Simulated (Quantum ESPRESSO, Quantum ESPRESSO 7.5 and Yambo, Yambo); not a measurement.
**BiTeI (1T monolayer (Janus)): G0W0 with Yambo, start to end**

Wanted: ground state, empty states, screening and self-energy for BiTeI (1T monolayer (Janus)).

Calculated with Quantum ESPRESSO 7.5 and Yambo 5.3.0; PBE and many-body steps on it, plane waves.

Most raw output is cut from this account.

## 1. The structure

The cell holds 3 atoms: 1 Bi, 1 Te and 1 I. Its edges and angles: a = 4.427 Å, b = 4.427 Å, c = 16.000 Å, α = 90.0°, β = 90.0°, γ = 120.0°. Vacuum lies along c.

The structure was relaxed with PBE. The runs that relaxed it are not among those shown. Spin-orbit coupling is left out unless a step names it.

## 2. Ground state

This step: Quantum ESPRESSO 7.5; DFT, PBE, plane waves, norm-conserving pseudopotentials.

The ground-state density comes first.

Contents of pw.in:

```
&control
  calculation = 'scf'
  prefix = 'x'
  outdir = 'o'
  pseudo_dir = 'pseudo'
/
&system
  ibrav = 0
  nat = 3
  ntyp = 3
  ecutwfc = 88.0
  nbnd = 41
  force_symmorphic = .true.
/
&electrons
  conv_thr = 1e-10
  electron_maxstep = 80
  mixing_beta = 0.5
/
ATOMIC_SPECIES
  Bi 208.98 Bi.upf
  Te 127.6 Te.upf
  I 126.9 I.upf
CELL_PARAMETERS angstrom
  4.4266797409 0.0000000003 0.0000000000
  -2.2133398707 3.8336171099 0.0000000000
  0.0000000000 0.0000000000 16.0000000000
ATOMIC_POSITIONS crystal
  Bi 0.0000000000 0.0000000000 0.5075591276
  Te 0.3333333333 0.6666666667 0.6141496707
  I 0.6666666667 0.3333333333 0.3782912017
K_POINTS automatic
  9 9 1 0 0 0
```

Command:

```
OMP_NUM_THREADS=1 mpirun -n 8 pw.x -nk 8 -in pw.in > pw.out
```

The job ended after 40 s (8 MPI ranks of Arm Neoverse V2, shared host; peak memory 2.1 GiB).

This step gave:

```
total energy               : -22464.0570 eV
gap                        : 1.534 eV
k of the valence top       : 0.1111, 0.1111, 0
k of the conduction bottom : 0, 0, 0
least direct gap           : 1.915 eV
```

The gap is indirect, with the least direct gap 0.38 eV higher.

## 3. Bands along the symmetry lines

Levels along a band path, at the cheap level, show where the edges lie and whether the meshes to come will hold them.

Contents of pw.in:

```
&control
  calculation = 'bands'
  prefix = 'x'
  outdir = 'o'
  pseudo_dir = 'pseudo'
/
&system
  ibrav = 0
  nat = 3
  ntyp = 3
  ecutwfc = 88.0
  nbnd = 42
  force_symmorphic = .true.
/
&electrons
  conv_thr = 1e-9
  electron_maxstep = 80
  diago_full_acc = .true.
  diago_thr_init = 5e-6
/
ATOMIC_SPECIES
  Bi 208.98 Bi.upf
  Te 127.6 Te.upf
  I 126.9 I.upf
CELL_PARAMETERS angstrom
  4.4266797409 0.0000000003 0.0000000000
  -2.2133398707 3.8336171099 0.0000000000
  0.0000000000 0.0000000000 16.0000000000
ATOMIC_POSITIONS crystal
  Bi 0.0000000000 0.0000000000 0.5075591276
  Te 0.3333333333 0.6666666667 0.6141496707
  I 0.6666666667 0.3333333333 0.3782912017
K_POINTS crystal
  25
  0.00000000 0.00000000 0.00000000 1
  0.06250000 0.00000000 0.00000000 1
  0.12500000 0.00000000 0.00000000 1
  0.18750000 0.00000000 0.00000000 1
  0.25000000 0.00000000 0.00000000 1
  0.31250000 0.00000000 0.00000000 1
  0.37500000 0.00000000 0.00000000 1
  0.43750000 0.00000000 0.00000000 1
  0.50000000 0.00000000 0.00000000 1
  0.47916667 0.04166667 0.00000000 1
  0.45833333 0.08333333 0.00000000 1
  0.43750000 0.12500000 0.00000000 1
  0.41666666 0.16666666 0.00000000 1
  0.39583333 0.20833333 0.00000000 1
  0.37500000 0.25000000 0.00000000 1
  0.35416666 0.29166666 0.00000000 1
  0.33333333 0.33333333 0.00000000 1
  0.29166666 0.29166666 0.00000000 1
  0.25000000 0.25000000 0.00000000 1
  0.20833333 0.20833333 0.00000000 1
  0.16666666 0.16666666 0.00000000 1
  0.12500000 0.12500000 0.00000000 1
  0.08333333 0.08333333 0.00000000 1
  0.04166667 0.04166667 0.00000000 1
  0.00000000 0.00000000 0.00000000 1
```

The job ended after 16 s (8 MPI ranks; peak memory 1.9 GiB; 2.2 min of CPU time).

Numbers from this step:

```
gap                        : 1.524 eV
k of the valence top       : 0.0833, 0.0833, 0
k of the conduction bottom : 0, 0, 0
least direct gap           : 1.889 eV
```

The gap is 1.524 eV, −0.010 eV from the run before at this level.

Electronic bands along the path, in eV, zero at the top of the highest filled band:

```
  point  band 33  band 34  band 35  band 36  band 37  band 38  band 39  band 40
      Γ    -1.02    -0.41    -0.39    -0.39     1.52     2.26     2.26     5.11
halfway    -1.71    -1.02    -0.50    -0.29     2.16     2.88     3.21     5.48
      M    -2.17    -1.22    -0.72    -0.68     2.33     3.19     3.37     5.02
halfway    -2.39    -1.09    -0.99    -0.46     2.88     3.08     3.44     5.55
      K    -2.86    -1.11    -0.96    -0.48     2.94     3.35     3.65     6.78
halfway    -1.69    -1.05    -0.78    -0.11     2.44     2.97     3.20     5.65
      Γ    -1.02    -0.41    -0.39    -0.39     1.52     2.26     2.26     5.11
```

## 4. Empty states on the mesh, 6×6×1 mesh, 163 bands

The sums over transitions need many empty states on a uniform mesh; this step solves for them.

Contents of pw.in:

```
&control
  calculation = 'nscf'
  prefix = 'x'
  outdir = 'o'
  pseudo_dir = 'pseudo'
/
&system
  ibrav = 0
  nat = 3
  ntyp = 3
  ecutwfc = 88.0
  nbnd = 163
  force_symmorphic = .true.
/
&electrons
  conv_thr = 1e-9
  electron_maxstep = 80
  diago_full_acc = .true.
  diago_thr_init = 5e-6
/
ATOMIC_SPECIES
  Bi 208.98 Bi.upf
  Te 127.6 Te.upf
  I 126.9 I.upf
CELL_PARAMETERS angstrom
  4.4266797409 0.0000000003 0.0000000000
  -2.2133398707 3.8336171099 0.0000000000
  0.0000000000 0.0000000000 16.0000000000
ATOMIC_POSITIONS crystal
  Bi 0.0000000000 0.0000000000 0.5075591276
  Te 0.3333333333 0.6666666667 0.6141496707
  I 0.6666666667 0.3333333333 0.3782912017
K_POINTS automatic
  6 6 1 0 0 0
```

Command:

```
OMP_NUM_THREADS=1 mpirun -n 8 pw.x -nk 4 -in pw.in > pw.out
```

The job ended after 62 s (8 MPI ranks; peak memory 2 GiB).

This step gave:

```
gap                                                           : 1.556 eV
k of the valence top                                          : 0, 0.1667, 0
k of the conduction bottom                                    : 0, 0, 0
least direct gap                                              : 1.915 eV
k points computed                                             : 7
lowest point of the top converged band, above the valence top : 33.72 eV
```

On this mesh the gap is 1.556 eV.

## 5. Conversion and set-up

This step: Yambo 5.3.0; conversion and set-up on PBE, plane waves, norm-conserving pseudopotentials.

The states are converted to the many-body program's format and the q mesh is built.

Command:

```
(cd o/x.save; p2y > p2y.log; mv SAVE ../..); yambo > setup.log
```

## 6. Screening and self-energy, 6×6×1 mesh, 163 bands, screening to 108.8 eV

G0W0 replaces the xc potential by the self-energy, built once from these orbitals. Only a window of levels is corrected, while the sums run over the empty bands that the input names.

This step: G0W0 on PBE, plane waves, norm-conserving pseudopotentials.

Contents of gw1.in:

```
HF_and_locXC
gw0
dyson
ppa
em1d
rim_cut
rim_w
RandQpts= 3000000
RandGvec= 100 RL
CUTGeo= "slab z"
RandGvecW= 9 RL
EXXRLvcs= 88 Ry
VXCRLvcs= 352 Ry
Chimod= "HARTREE"
% BndsRnXp
 1 | 163 |
%
NGsBlkXp= 8 Ry
% LongDrXp
 1 | 1 | 0 |
%
% GbndRnge
 1 | 163 |
%
DysSolver= "n"
ExtendOut
PPAPntXp= 27.21138 eV
% QPkrange
 2 | 2 | 35 | 38 |
 1 | 1 | 35 | 38 |
%
```

Command:

```
OMP_NUM_THREADS=2 mpirun -n 4 yambo -F gw1.in -J gw1 -C gw1 > gw1.log
```

Numbers from this step:

```
G0W0 gap on the points computed              : 2.488 eV
starting gap on the mesh                     : 1.556 eV
k of the valence top                         : 0, 0.1667, 0
k of the conduction bottom                   : 0, 0, 0
least direct G0W0 gap on the computed points : 2.903 eV
Z at the valence top                         : 0.7551
Z at the conduction bottom                   : 0.7695
```

The gap on the mesh goes from 1.56 eV to 2.49 eV, a correction of +0.93 eV. The start differs from the 1.53 eV found before because the two sample other k points.

Limits: finite bands, cutoff and mesh; no spin-orbit coupling. v1 is the top filled band, c1 the lowest empty one. Levels before and after the correction, in eV, zero at the valence-band top of each column:

```
           conduction bottom  valence top
Kohn-Sham               1.56         0.00
     G0W0               2.49         0.00
```

```
                    level  energy (eV)
Kohn-Sham         Γ v2-v1       -0.359
Kohn-Sham            Γ c1        1.556
Kohn-Sham            Γ c2        2.290
Kohn-Sham  (0 0.167 0) v2       -0.391
Kohn-Sham  (0 0.167 0) v1        0.000
Kohn-Sham  (0 0.167 0) c1        2.006
Kohn-Sham  (0 0.167 0) c2        2.649
     G0W0         Γ v2-v1       -0.415
     G0W0            Γ c1        2.488
     G0W0            Γ c2        3.319
     G0W0  (0 0.167 0) v2       -0.464
     G0W0  (0 0.167 0) v1        0.000
     G0W0  (0 0.167 0) c1        2.974
     G0W0  (0 0.167 0) c2        3.723
```

## 7. Where the time went

Times are wall times on the hardware named with each run, good to a factor of about two.

```
                          step     time  memory (GiB)
                  ground state     40 s           2.1
bands along the symmetry lines     16 s           1.9
      empty states on the mesh     62 s             2
```

## 8. Outcome

```json
{"PBE gap": "1.52 eV, indirect", "G0W0 gap on the mesh": "2.49 eV", "G0W0 gap over the zone (rigid shift)": "2.46 eV", "GW settings": "6×6×1 mesh, 163 bands, screening to 108.8 eV, Godby-Needs plasmon pole", "known limits": "not at the basis limit; no spin-orbit coupling"}
```

In words: G0W0 moves the gap on the mesh from 1.56 eV to 2.49 eV (+0.93 eV), with Z of 0.76 and 0.77 at the edges. The mesh misses the band edges by 0.03 eV in all; a rigid shift gives 2.46 eV for the zone. Only 2 of the mesh's irreducible points were corrected, so a valley elsewhere could overtake. The dearest step here is «screening and self-energy». Bands and cutoff are finite, so the gap is not at the basis limit. The miss can reach some tenths of an eV and take either sign; the mesh is an error of its own. In the G0W0 run levels were corrected at 2 k points alone, so a gap called «on the mesh» is the least over those, and an edge elsewhere would be missed. Where an edge is built on 6p states of lead, bismuth or thallium, scalar-relativistic gaps usually stand too wide, by a few tenths to over one eV. The many-body steps are scalar-relativistic: spin-orbit coupling is not in them.

[Paths, hosts, dates, memory and timing lines, banners, echoed tables and standing remarks are left out of the program output.]

[Logs are printed without paths, hosts, clocks, repeated set-up lines and the standing remarks that a program may print on its own settings, such as how far it seeks lower states.]

[Runs of the session that timed out or met a known fault of the program may be left out.]

[Hosts, paths, dates, database ids (printed as entryN), source tags and the programs' standing remarks are cut or masked in the printed files.]
